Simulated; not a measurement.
# SnGe (model cell, started as rocksalt type), mode at q = (0, -0.5, -0.5) of 11.0i cm⁻¹, pattern of space group no. 63: energy from the parent against largest atomic shift, fitted and tested on a withheld row

System: SnGe (model cell, started as rocksalt type), mode at q = (0, -0.5, -0.5) of 11.0i cm⁻¹, pattern of space group no. 63, 2 Sn and 2 Ge in the cell. Cell as run: a = 4.033, b = 4.033, c = 5.704 Å, angles 90.0, 90.0, 90.0°, 4 atoms. From the study “SnGe (model cell, started as rocksalt type): a soft mode frozen in”.

Method: DFT PBEsol, scalar-relativistic, plane waves, PAW. Settings shared by all rows: cutoff 420 eV, Methfessel-Paxton occupations, smearing width 0.15 eV. Each path keeps the symmetry of its pattern, so a lower phase may lie along a pattern not tried. Spin-orbit coupling is left out, which can matter for the heavy elements here. The starting cell was built on a prototype and not taken from a measurement, so the phase need not exist.

Computed values, one withheld:

```
largest atomic shift (Å)  energy from the parent (meV/atom)
                       0                              0.000
                    0.04                             -0.087
                    0.08                             -0.330
                    0.14                             -0.864
                    0.22                             -1.496
                    0.32                             -0.608
                    0.45                                  ?
```

Choose a law, fit it, and give the withheld energy from the parent (largest atomic shift = 0.45 Å).

**Law.** Measured from the parent, where it is zero, the energy is expanded in even powers of the amplitude, as for a mode whose two signs are alike. In symbols, E = c2 u² + c4 u⁴ + c6 u⁶, with energy from the parent in meV/atom.

**Fit.** Least squares on 5 rows gives c2 = -53.4662, c4 = 468.464 and c6 = -42.2122.

```
largest atomic shift (Å)  computed      fit  computed − fit
                    0.04    -0.087  -0.0843         -0.0027
                    0.08    -0.330  -0.3230         -0.0070
                    0.14    -0.864  -0.8683          0.0043
                    0.22    -1.496  -1.4951         -0.0009
                    0.32    -0.608  -0.6081          0.0001
```

The quadratic term is negative, so the parent is unstable along this mode; the fit's minimum lies at u = 0.24 Å, 1.53 meV/atom down.

**Prediction.** At largest atomic shift = 0.45 Å the law predicts 8.0325 meV/atom. The computed value is 5.952 meV/atom, 2.0805 below the prediction (25.9 % of it). The row lies beyond the fitted rows, so this is an extrapolation. The miss is 540 times the rms residual of the fit, 0.0039.

So the prediction fails: the law follows the fitted rows but not this one.

Measured cost of this study's runs, whether or not they are used above (PBEsol, SnGe, cutoff 420 eV), all on 4 threads of Arm Neoverse N1, shared host:

| run | atoms | k-mesh | q-mesh | runs | wall time |
| --- | --- | --- | --- | --- | --- |
| SCF | 2 | 6×6×6 | – | 1 | 0.98 s |
| cell relaxation | 2 | 6×6×6 | – | 1 | 3.9 s |
| cell relaxation | 2 | 12×12×12 | – | 2 | 6.5 to 8.7 s each |
| DFPT phonons | 2 | 12×12×12 | – | 1 | 23 s |
| DFPT phonons | 2 | 12×12×12 | 4×4×4 | 1 | 11 min |
| SCF | 4 | 10×10×6 | – | 15 | 7.4 to 14 s each |
| cell relaxation | 4 | 10×10×6 | – | 1 | 2 min |
| cell relaxation | 4 | 10×8×10 | – | 1 | 2.1 min |
| DFPT phonons | 4 | 10×8×10 | – | 1 | 3.2 min |

[Logs are printed without paths, hosts, clocks, repeated set-up lines and the standing remarks that a program may print on its own settings, such as how far it seeks lower states.]

[Hosts, paths, dates, database ids (printed as entryN), source tags and the programs' standing remarks are cut or masked in the printed files.]
